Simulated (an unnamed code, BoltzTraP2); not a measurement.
# Band extrema and thermoelectric coefficients of K3SBr (invented, antiperovskite type)

How do electrons and holes move in K3SBr (invented, antiperovskite type)? Find the band edges, their curvature and the transport coefficients against doping.

Main program and level: unnamed code; DFT PBE, scalar-relativistic, plane waves, PAW.

### Step 1. The starting structure

Symmetry: Pm-3m, No. 221, cubic system. Conventional cell: a = 6.440 Å, b = 6.440 Å, c = 6.440 Å, α = 90.00°, β = 90.00°, γ = 90.00°. Br has 12 K at 4.55 Å nearest. Nearest to S lie 6 K at 3.22 Å. K has 2 S at 3.22 Å nearest. Farther neighbours and most contacts between anions are not listed.

### Step 2. A first look on a coarse mesh

A coarse mesh with broad smearing shows cheaply whether there is a gap and how far the cell is from rest. The later settings follow from it.

The input, input.yaml:

```yaml
crystal:
  lattice:
    - [6.44, 0.0, 0.0]
    - [0.0, 6.44, 0.0]
    - [0.0, 0.0, 6.44]
  atoms:
    - { symbol: Br, position: [0.0, 0.0, 0.0] }
    - { symbol: S, position: [0.5, 0.5, 0.5] }
    - { symbol: K, position: [0.5, 0.5, 0.0] }
    - { symbol: K, position: [0.5, 0.0, 0.5] }
    - { symbol: K, position: [0.0, 0.5, 0.5] }
kpoints:
  mp_grid: { grid: [4, 4, 4] }
hamiltonian:
  xc: pbe
scf:
  occupations: { method: gaussian, width: 0.1 }
output:
  forces: true
  stress: true
  eigenvalues: true
```

On the command line:

```bash
> dft run input.yaml --threads 4 --pin off --max-ram 9216MiB --backend cpu --events-out ev --progress --plain --runs-dir out
```

Numbers of over 12 decimals in the logs are rounded to 6 here.

Log:

```text
Engine: dft, aarch64-unknown-linux-gnu
Pseudopotentials: kind: paw
Pseudopotential: Br, paw, valence charge 7, recommended cutoff 420 eV (normal), Br.paw
Pseudopotential: S, paw, valence charge 6, recommended cutoff 420 eV (normal), S.paw
Pseudopotential: K, paw, valence charge 9, recommended cutoff 420 eV (normal), K.paw
Functional definition: PBE
  parameter kappa = 0.804
  parameter beta = 0.066725
  exchange = pbe_x(kappa = kappa, mu = beta*pi^2/3)
  correlation = pbe_c(beta = beta)
Crystal: 5 atoms, lattice volume = 267.090 Å³
Basis set: ecut = 420 eV, 5185 PW (Γ), exchange–correlation on 90×90×90 points (8 copies of the dense FFT grid, shifted against one another)
Bands: 25, of which v1, the nominal top of the filled ones, is band 20 counted from 1 (19 counted from 0)
Symmetry: 48 space group operations
Space group: Pm-3m (ITA 221), of the structure as read, at distance tolerance 6.4e-5 Å
k-points: 10 of 64
Non-local potential: Br, projectors of the file, l = 0: 2, l = 1: 2, l = 2: 2
Non-local potential: S, projectors of the file, l = 0: 2, l = 1: 2, l = 2: 2
Non-local potential: K, projectors of the file, l = 0: 3, l = 1: 2, l = 2: 2
PAW form: soft (Blöchl's): semilocal exchange-correlation on the pseudo side does not see the compensation charge
PAW one-centre angular grid: Br, 110 points (default); XC on 64 Gauss nodes
PAW one-centre angular grid: S, 110 points (default); XC on 64 Gauss nodes
PAW one-centre angular grid: K, 110 points (default); XC on 64 Gauss nodes
Initial density: superposition of atomic densities (neutral atoms: chi_scale 0, normalization atom), corrected by the library's trained network
Initial wavefunctions: pseudopotential atomic-orbital guess
Functional: x = pbe(κ = 0.804, μ = 0.219515), c = pbe(β = 0.066725)
SCF iter   1: F=—  HF=-8304.386076 eV  |F-HF|=—  |Δ(HF+E_count)|=         —  Δρ=8.67e-4  dr2=4.75e-3  ethr=1.77e-3  ⟨swp⟩=6.5  Hψ=1339  notcnv=0
preconditioner: auto → Resta (q_TF=auto, 1.988 Å⁻¹)  ε∞=2.0  [insulator: Δε(μ)=1.692 eV  Ē_g=12.971 eV  σ=0.100 eV  W_gap=1.00  n_scr=32 (ndim 8)  ℏωp=13.2 eV  f_vac=0.264  D(μ)=0.00/eV (n_scr^D=0)  ε∞_Penn≈2.0]
SCF iter   2: F=—  HF=-8304.385083 eV  |F-HF|=—  |Δ(HF+E_count)|=   9.93e-4  Δρ=2.99e-4  dr2=2.08e-4  ethr=1.19e-5  ⟨swp⟩=2.0  Hψ=405  notcnv=0
SCF iter   3: F=—  HF=-8304.385380 eV  |F-HF|=—  |Δ(HF+E_count)|=   2.97e-4  Δρ=1.40e-4  dr2=5.76e-5  ethr=5.20e-7  ⟨swp⟩=2.0  Hψ=311  notcnv=0
SCF iter   4: F=—  HF=-8304.385302 eV  |F-HF|=—  |Δ(HF+E_count)|=   7.76e-5  Δρ=2.83e-5  dr2=3.39e-6  ethr=1.44e-7  ⟨swp⟩=2.0  Hψ=411  notcnv=0
SCF iter   5: F=—  HF=-8304.385309 eV  |F-HF|=—  |Δ(HF+E_count)|=   7.54e-6  Δρ=7.18e-6  dr2=3.37e-7  ethr=8.48e-9  ⟨swp⟩=2.4  Hψ=351  notcnv=0
SCF iter   6: F=-8304.385310 eV  HF=-8304.385310 eV  |F-HF|=5.38e-8  |Δ(HF+E_count)|=   7.30e-7  Δρ=2.73e-6  dr2=3.11e-8  ethr=2.50e-10  ⟨swp⟩=10.7  Hψ=1340  notcnv=0
SCF 1 converged in 6 iterations: F = -8304.385310 eV  dr2 = 3.11e-8
  greatest PAW one-centre occupation: 0.987 electrons in one spin orbital (limit 2), on the K atom at site 4 (counted from 0), in its partial waves of l = 0
SCF converged after 6 iterations
Free energy (F): -8304.385310 eV
Harris-Foulkes:  -8304.385310 eV  (|F-HF|=5.38e-8)
Internal energy: -8304.385310 eV  (E = F + TS)
E sigma→0 (E₀):  -8304.385310 eV
Fermi energy:    1.317579 eV
--- Per-component energies (eV) ---
  E_band       = -460.418276
  E_kinetic    = 997.682220
  E_local      = -2725.964665  (includes V_loc(G=0)·N_el)
  E_nonlocal   = 135.683870
  E_hartree    = 959.471044
  E_xc         = -765.994109
  E_vxc        = -684.023092  (∫ρ·V_xc dr)
  E_paw        = -5192.089469  (= ΣΔE_a)
  E_vpaw       = -102.738774  (= ΣTr[D̂ρ^β])
  E_aug_tail   = -0.000009  (compensation charges beyond the density's cutoff)
  E_ewald      = -1713.174192
  E_smearing   = -0.000000  (= −TS)
  E_closure    = -0.000000  (closes the sum)
  Σ components = -8304.385310   (vs F -8304.385310, Δ=0.00e0)
--- Forces (eV/Å), atoms counted from 1 ---
  atom   1  Br    -0.00000000    -0.00000000    -0.00000000
  atom   2  S      0.00000000    -0.00000000     0.00000000
  atom   3  K     -0.00000000    -0.00000000     0.00000000
  atom   4  K      0.00000000    -0.00000000     0.00000000
  atom   5  K      0.00000000    -0.00000000    -0.00000000
  max |Σ_I F_I| component: 4.43e-29 eV/Å
--- Stress (GPa, compression-positive) ---
       -1.664452       0.000000       0.000000
       -0.000000      -1.664452       0.000000
        0.000000       0.000000      -1.664452
  P = ⅓ Tr σ = -1.6645 GPa (-16.645 kbar)
--- Band table (eV; the first three rows and the last of 10) ---
  k-point 0: bands = [... 16 lower, -0.9004, 0.5022, 0.5022, 0.5022, 2.1258, 4.3743, 4.3743, 5.3682, ... 1 higher]
  k-point 1: bands = [... 16 lower, -0.8975, 0.2371, 0.4781, 0.4781, 2.5677, 4.3236, 4.6344, 5.4810, ... 1 higher]
  k-point 2: bands = [... 16 lower, -0.8945, 0.0173, 0.4543, 0.4543, 3.4398, 3.5858, 5.0942, 5.6104, ... 1 higher]
  k-point 9: bands = [... 16 lower, -0.9616, -0.0078, -0.0078, -0.0078, 4.8512, 4.8512, 4.8512, 4.9613, ... 1 higher]
```

Elapsed: 0.93 s, on 4 threads of Arm Neoverse V2, shared host; peak memory 0.53 GiB.

Numbers from this step:

- free energy: -8304.3853 eV
- pressure: -1.664 GPa
- energy per atom: -1660.8771 eV
- volume per atom: 53.42 Å³
- VBM k: 0, 0, 0
- CBM k: 0, 0, 0
- gap on the ground-state mesh: 1.624 eV
- direct gap on the ground-state mesh: 1.624 eV

The cell starts stretched (-1.7 GPa), and the mesh shows a gap of 1.62 eV.

### Step 3. Relaxation, k-mesh 4×4×4

Gaps and masses hang on the geometry, which is therefore relaxed at this level first.

input.yaml, the sections that differ from step 2:

```yaml
scf:
  occupations: { method: gaussian, width: 0.02 }
output:
  forces: true
  stress: true
  eigenvalues: true
  write_density: true
  write_potential: true
  elf: true
  volumetric_format: npy
relax:
  adjacent_minimum: "off"
  f_tol: 0.005
  max_steps: 80
  cell: { stress_tol: 0.05 }
# crystal, kpoints, hamiltonian: as in step 2
```

Log:

```text
[...]
Crystal: 5 atoms, lattice volume = 267.090 Å³
Basis set: ecut = 420 eV, 5185 PW (Γ), exchange–correlation on 90×90×90 points (8 copies of the dense FFT grid, shifted against one another)
Bands: 25, of which v1, the nominal top of the filled ones, is band 20 counted from 1 (19 counted from 0)
Symmetry: 48 space group operations
[...]
k-points: 10 of 64
[...]
SCF iter   1: F=—  HF=-8304.386066 eV  |F-HF|=—  |Δ(HF+E_count)|=         —  Δρ=8.68e-4  dr2=4.75e-3  ethr=1.77e-3  ⟨swp⟩=7.5  Hψ=1405  notcnv=0
[...]
SCF iter   6: F=-8304.385310 eV  HF=-8304.385310 eV  |F-HF|=5.49e-8  |Δ(HF+E_count)|=   7.45e-7  Δρ=2.70e-6  dr2=3.06e-8  ethr=2.50e-10  ⟨swp⟩=14.7  Hψ=1961  notcnv=0
SCF 1 converged in 6 iterations: F = -8304.385310 eV  dr2 = 3.06e-8
[...]
relax step   1: F+E_penalty+E_count = -8304.38531025 eV  Δ(F+E_penalty+E_count) = +0.000e0 eV  max|allowed force component| = 3.134e-29 eV/Å  Δτ_max = 0.0000 Å  P = -1.664 GPa  Ω = 267.090 Å³  (6 SCF iters, dr2 threshold 1.00e-7 eV, accepted)
Crystal: 5 atoms, lattice volume = 254.281 Å³
Basis set: ecut = 420 eV, 4945 PW (Γ), exchange–correlation on 90×90×90 points (8 copies of the dense FFT grid, shifted against one another)
[...]
iter 1 solved again at ethr=5.19e-5 eV; its pass at ethr=3.10e-3 eV (dr2=2.07e-2 eV) is discarded
[...]
SCF iter   6: F=-8304.509694 eV  HF=-8304.509694 eV  |F-HF|=3.13e-7  |Δ(HF+E_count)|=   7.23e-6  Δρ=7.88e-6  dr2=2.37e-7  ethr=1.25e-9  ⟨swp⟩=9.6  Hψ=2062  notcnv=0
SCF 2 converged in 6 iterations: F = -8304.509694 eV  dr2 = 2.37e-7
[...]
relax step   2: F+E_penalty+E_count = -8304.50969396 eV  Δ(F+E_penalty+E_count) = -1.244e-1 eV  max|allowed force component| = 1.211e-29 eV/Å  Δτ_max = 0.0000 Å  P = -1.430 GPa  Ω = 254.281 Å³  energy of the carried Pulay correction = +1.382e-4 eV  (6 SCF iters, dr2 threshold 5.00e-7 eV, accepted)
Crystal: 5 atoms, lattice volume = 218.320 Å³
Basis set: ecut = 420 eV, 4337 PW (Γ), exchange–correlation on 90×90×90 points (8 copies of the dense FFT grid, shifted against one another)
[...]
SCF iter   7: F=-8304.710279 eV  HF=-8304.710279 eV  |F-HF|=3.04e-7  |Δ(HF+E_count)|=   2.58e-6  Δρ=4.86e-6  dr2=7.37e-8  ethr=1.25e-9  ⟨swp⟩=14.8  Hψ=2105  notcnv=0
SCF 3 converged in 7 iterations: F = -8304.710279 eV  dr2 = 7.37e-8
relax step   3: F+E_penalty+E_count = -8304.71027906 eV  Δ(F+E_penalty+E_count) = -2.006e-1 eV  max|allowed force component| = 1.996e-29 eV/Å  Δτ_max = 0.0000 Å  P = -0.164 GPa  Ω = 218.320 Å³  energy of the carried Pulay correction = +5.652e-4 eV  (7 SCF iters, dr2 threshold 5.00e-7 eV, accepted)
[...]
relax step   4: F+E_penalty+E_count = -8304.71168897 eV  Δ(F+E_penalty+E_count) = -1.410e-3 eV  max|allowed force component| = 3.616e-30 eV/Å  Δτ_max = 0.0000 Å  P = +0.056 GPa  Ω = 214.405 Å³  energy of the carried Pulay correction = +6.156e-4 eV  (6 SCF iters, dr2 threshold 6.70e-8 eV, accepted)
[...]
relax step   5: F+E_penalty+E_count = -8304.71184472 eV  Δ(F+E_penalty+E_count) = -1.557e-4 eV  max|allowed force component| = 1.245e-29 eV/Å  Δτ_max = 0.0000 Å  P = -0.001 GPa  Ω = 215.393 Å³  energy of the carried Pulay correction = +6.028e-4 eV  (6 SCF iters, dr2 threshold 7.93e-9 eV, accepted)
[...]
SCF iter   5: F=-8304.711102 eV  HF=-8304.711102 eV  |F-HF|=1.09e-11  |Δ(HF+E_count)|=  1.95e-10  Δρ=9.58e-8  dr2=8.63e-12  ethr=1.00e-12  ⟨swp⟩=6.1  Hψ=1194  notcnv=0
SCF 6 converged in 5 iterations: F = -8304.711102 eV  dr2 = 8.63e-12
relax step   6: F+E_penalty+E_count = -8304.71110170 eV  Δ(F+E_penalty+E_count) = +7.430e-4 eV  max|allowed force component| = 1.003e-29 eV/Å  Δτ_max = 0.0000 Å  P = -0.001 GPa  Ω = 215.393 Å³  stress off target by 1.38e-3 GPa  SCF on the basis re-selected at this cell (its energy is not comparable with the rows above)  (5 SCF iters)
basis re-selected at this cell: Δ(F+E_penalty+E_count) = +7.430e-4 eV, ΔP = +0.000 GPa vs the last step (what re-selecting the basis moved, of the pressure what is left beyond the Pulay correction that the steps carried, after the strain that the cell walked since its last selection, with what the two solves' SCF thresholds leave and, on support functions, any second-order correction that the steps lacked; it is no m [...]
SCF converged after 5 iterations
Free energy (F): -8304.711102 eV
[...]
Internal energy: -8304.711102 eV  (E = F + TS)
E sigma→0 (E₀):  -8304.711102 eV
Fermi energy:    2.465899 eV
[...]
--- Stress (GPa, compression-positive) ---
       -0.001382       0.000000      -0.000000
        0.000000      -0.001382       0.000000
       -0.000000       0.000000      -0.001382
  P = ⅓ Tr σ = -0.0014 GPa (-0.014 kbar)
--- Band table (eV; the first three rows and the last of 10) ---
  k-point 0: bands = [... 16 lower, -0.1782, 1.6032, 1.6032, 1.6032, 3.3283, 5.5256, 5.5256, 6.4256, ... 1 higher]
  k-point 1: bands = [... 16 lower, -0.1781, 1.2101, 1.5594, 1.5594, 3.8570, 5.6506, 5.8167, 6.5837, ... 1 higher]
  k-point 2: bands = [... 16 lower, -0.1779, 0.8846, 1.5170, 1.5170, 4.7234, 5.1944, 6.2757, 6.8177, ... 1 higher]
  k-point 9: bands = [... 16 lower, -0.2691, 0.8070, 0.8070, 0.8070, 6.2251, 6.2771, 6.2771, 6.2771, ... 1 higher]
--- Relaxed structure (5 steps of the walk, 5 accepted, 1 SCFs on fresh bases) ---
  F+E_penalty+E_count = -8304.71110170 eV   max|allowed force component| = 1.003e-29 eV/Å   (the final SCF, on the basis selected at the relaxed cell)
  cell:  # Å, volume = 215.3931 Å³
    - [5.994375, 0, 0]
    - [0, 5.994375, 0]
    - [0, 0, 5.994375]
  atoms:
    - { symbol: Br, position: [0, 0, 0] }
    - { symbol: S, position: [0.5, 0.5, 0.5] }
    - { symbol: K, position: [0.5, 0.5, 0] }
    - { symbol: K, position: [0.5, 0, 0.5] }
    - { symbol: K, position: [0, 0.5, 0.5] }
```

Run time: 6.5 s. Hardware: 4 threads; peak memory 0.56 GiB.

Step by step:

```csv
step,energy less that of the first step (eV),largest force component (eV/Å),pressure (GPa),volume (Å³)
1,0.0000,0.0000,-1.66,267.09
2,-0.1244,0.0000,-1.43,254.28
3,-0.3250,0.0000,-0.16,218.32
4,-0.3264,0.0000,0.06,214.40
5,-0.3265,0.0000,0.00,215.39
6*,-0.3258,0.0000,0.00,215.39
```

Relaxation steps marked * repeat the geometry before them on a plane-wave basis chosen anew for their cell, so energy and pressure can jump there.

The run keeps the 48 symmetry operations that it works with, so distortions that break them were not tested.

```csv
"conventional cell, symmetrised",before,after,change
a (Å),6.440,5.994,-6.9 %
b (Å),6.440,5.994,-6.9 %
c (Å),6.440,5.994,-6.9 %
volume (Å³/atom),53.42,43.08,-19.4 %
```

The relaxed structure:

```xyz
5
Lattice="5.9944 0.0000 0.0000 0.0000 5.9944 0.0000 0.0000 0.0000 5.9944" Properties=species:S:1:pos:R:3 pbc="T T T"
Br    0.0000    0.0000    0.0000
S     2.9972    2.9972    2.9972
K     2.9972    2.9972    0.0000
K     2.9972    0.0000    2.9972
K     0.0000    2.9972    2.9972
```

This step gave:

| Item | Value |
| --- | --- |
| free energy | -8304.7111 eV |
| pressure | -0.001382 GPa |
| energy per atom | -1660.9422 eV |
| volume per atom | 43.08 Å³ |
| gap on the ground-state mesh | 1.725 eV |
| direct gap on the ground-state mesh | 1.725 eV |

Electrostatic potential energy in the ac plane at fractional y = 0.500, with atoms of S and K within 0.2 Å of it. With pseudopotentials it is smooth inside the atoms' cores, unlike the true potential.

Ten even steps from '0' (-43 eV) to '9' (6 eV), each cell a mean:
```
99999851003799999
99999974236899999
99999998778999999
99999999999999999
89999999999999999
77899998789999987
24799985336999863
01589962223899730
00489952323799720
02699973225899841
56899997568999975
88999999999999998
99999999999999999
99999999889999999
99999986457899999
99999862014799999
99999850002789999
```
Columns run along a (6.0 Å; values clipped at the 3rd and 97th percentile), rows up along c (6.0 Å). Atoms in or near the plane, at fractional coordinates: S at (0.50, 0.50), K at (0.50, 0.00), K at (0.00, 0.50).

ELF in the ac plane at fractional y = 0.500, with atoms of S and K within 0.2 Å of it. It is the smooth field of the valence electrons, not physical close to the nuclei.

Ten even steps from '_' (0.00) to '@' (0.86), each cell a mean:
```
________..++@@@@%%@@@@%%--________
__________::##@@@@@@%%++..________
____________::==**++--..__________
______________......______________
==::____::==++********++==____..--
%%##--__::##@@@@@@@@@@%%++__..++%%
@@@@##..::%%@@@@%%@@@@@@**__--%%@@
%%@@%%::::%%@@##::==@@@@**..++@@@@
##@@@@--::%%@@**__::%%@@**..**@@%%
@@@@%%::::%%@@@@**##@@@@**..==@@@@
@@%%++__::##@@@@@@@@@@@@++__::##@@
**==..__::**##%%%%%%%%##==____::++
..______..::::::::::::::::______..
______________::--::..____________
__________..++%%@@%%##--__________
__________==%%@@@@@@@@##::________
________..**@@@@##%%@@%%==________
```
Columns run along a (6.0 Å), rows up along c (6.0 Å). Atoms in or near the plane, at fractional coordinates: S at (0.50, 0.50), K at (0.50, 0.00), K at (0.00, 0.50).

Valence density in the ac plane at fractional y = 0.500, with atoms of S and K within 0.2 Å of it. It is the smooth field of the valence electrons, not physical close to the nuclei.

Values in e/Å³, 9 rows by 16 columns, each cell a mean:
```
0.0 0.0 0.0 0.0 0.0 0.3 1.2 2.8 3.2 2.1 0.7 0.1 0.0 0.0 0.0 0.0
0.0 0.0 0.0 0.0 0.0 0.1 0.2 0.4 0.4 0.3 0.1 0.0 0.0 0.0 0.0 0.0
0.2 0.1 0.0 0.0 0.0 0.1 0.2 0.3 0.3 0.2 0.1 0.1 0.0 0.0 0.1 0.2
2.6 1.6 0.5 0.1 0.1 0.3 0.7 1.0 0.9 0.9 0.5 0.2 0.1 0.2 0.9 2.2
4.1 3.0 1.0 0.2 0.2 0.5 1.0 0.8 0.5 1.0 0.7 0.3 0.1 0.4 1.8 3.8
1.5 0.9 0.3 0.1 0.1 0.2 0.5 0.8 0.8 0.7 0.4 0.2 0.1 0.1 0.5 1.3
0.1 0.0 0.0 0.0 0.0 0.1 0.1 0.2 0.2 0.2 0.1 0.1 0.0 0.0 0.0 0.1
0.0 0.0 0.0 0.0 0.0 0.1 0.3 0.8 1.0 0.6 0.2 0.0 0.0 0.0 0.0 0.0
0.0 0.0 0.0 0.0 0.1 0.3 1.6 3.5 3.9 2.7 0.9 0.1 0.0 0.0 0.0 0.0
```
Columns run along a (6.0 Å), rows up along c (6.0 Å). Atoms in or near the plane, at fractional coordinates: S at (0.50, 0.50), K at (0.50, 0.00), K at (0.00, 0.50).

### Step 4. Relaxing the structure, k-mesh 6×6×6

This relaxation starts from the cell in which the run before ended, with a plane-wave basis chosen for that cell.

Edit input.yaml of step 3 so:

```diff
@@ -2,5 +2,5 @@
   lattice:
-    - [6.44, 0.0, 0.0]
-    - [0.0, 6.44, 0.0]
-    - [0.0, 0.0, 6.44]
+    - [5.9943754532, 0.0, 0.0]
+    - [0.0, 5.9943754532, 0.0]
+    - [0.0, 0.0, 5.9943754532]
   atoms:
@@ -12,3 +12,3 @@
 kpoints:
-  mp_grid: { grid: [4, 4, 4] }
+  mp_grid: { grid: [6, 6, 6] }
 hamiltonian:
```

Log:

```text
[...]
Crystal: 5 atoms, lattice volume = 215.393 Å³
Basis set: ecut = 420 eV, 4169 PW (Γ), exchange–correlation on 90×90×90 points (8 copies of the dense FFT grid, shifted against one another)
Bands: 25, of which v1, the nominal top of the filled ones, is band 20 counted from 1 (19 counted from 0)
Symmetry: 48 space group operations
[...]
k-points: 20 of 216
[...]
cell:  # Å, volume = 215.3931 Å³
    - [5.9943754532, 0.0, 0.0]
    - [0.0, 5.9943754532, 0.0]
    - [0.0, 0.0, 5.9943754532]
  atoms:
    - { symbol: Br, position: [0.0, 0.0, 0.0] }
    - { symbol: S, position: [0.500000, 0.500000, 0.500000] }
    - { symbol: K, position: [0.500000, 0.500000, 0.0] }
    - { symbol: K, position: [0.500000, 0.0, 0.500000] }
    - { symbol: K, position: [0.0, 0.500000, 0.500000] }
[key lines of the parts left out:]
SCF converged after 5 iterations
Free energy (F): -8304.711583 eV
Fermi energy:    2.465400 eV
P = ⅓ Tr σ = -0.0025 GPa (-0.025 kbar)
```

Elapsed: 3.7 s, on 4 threads; peak memory 0.55 GiB.

Little changed from the start: no atom moved by 0.005 Å and no cell edge by 0.1 %.

This step gave:

| Quantity | Value |
| --- | --- |
| free energy | -8304.7116 eV |
| pressure | -0.002511 GPa |
| energy per atom | -1660.9423 eV |
| gap on the ground-state mesh | 1.726 eV |
| direct gap on the ground-state mesh | 1.726 eV |

The value for the gap on the ground-state mesh stays at 1.73 eV, as in step 3 (changed since: k-mesh 6×6×6).

### Step 5. Tighter thresholds

The runs that follow take small differences, which need a base closer to rest than an ordinary relaxation gives.

input.yaml, the sections that differ from step 4:

```yaml
scf:
  occupations: { method: fixed }
output:
  forces: true
  stress: true
  eigenvalues: true
relax:
  adjacent_minimum: "off"
  f_tol: 0.001
  max_steps: 60
  cell: { stress_tol: 0.01 }
# crystal, kpoints, hamiltonian: as in step 4
```

Log:

```text
[...]
Crystal: 5 atoms, lattice volume = 215.393 Å³
Basis set: ecut = 420 eV, 4169 PW (Γ), exchange–correlation on 90×90×90 points (8 copies of the dense FFT grid, shifted against one another)
Bands: 25, of which v1, the nominal top of the filled ones, is band 20 counted from 1 (19 counted from 0)
Symmetry: 48 space group operations
[...]
k-points: 20 of 216
[...]
cell:  # Å, volume = 215.3931 Å³
    - [5.9943754532, 0.0, 0.0]
    - [0.0, 5.9943754532, 0.0]
    - [0.0, 0.0, 5.9943754532]
  atoms:
    - { symbol: Br, position: [0.0, 0.0, 0.0] }
    - { symbol: S, position: [0.500000, 0.500000, 0.500000] }
    - { symbol: K, position: [0.500000, 0.500000, 0.0] }
    - { symbol: K, position: [0.500000, 0.0, 0.500000] }
    - { symbol: K, position: [0.0, 0.500000, 0.500000] }
[key lines of the parts left out:]
SCF converged after 6 iterations
Free energy (F): -8304.711583 eV
Fermi energy:    1.602340 eV
P = ⅓ Tr σ = -0.0025 GPa (-0.025 kbar)
```

Run time: 3.7 s. Hardware: 4 threads; peak memory 0.54 GiB; 14 s of CPU time.

Little changed from the start: no atom moved by 0.005 Å and no cell edge by 0.1 %.

This step gave:

| Item | Value |
| --- | --- |
| pressure | -0.002510 GPa |

[end of part 1 of 3]

[Launcher and loader lines and one remark on files are left out of these logs.]

[Logs are printed without paths, hosts, clocks, repeated set-up lines and the standing remarks that a program may print on its own settings, such as how far it seeks lower states.]

[Hosts, paths, dates, database ids (printed as entryN), source tags and the programs' standing remarks are cut or masked in the printed files.]
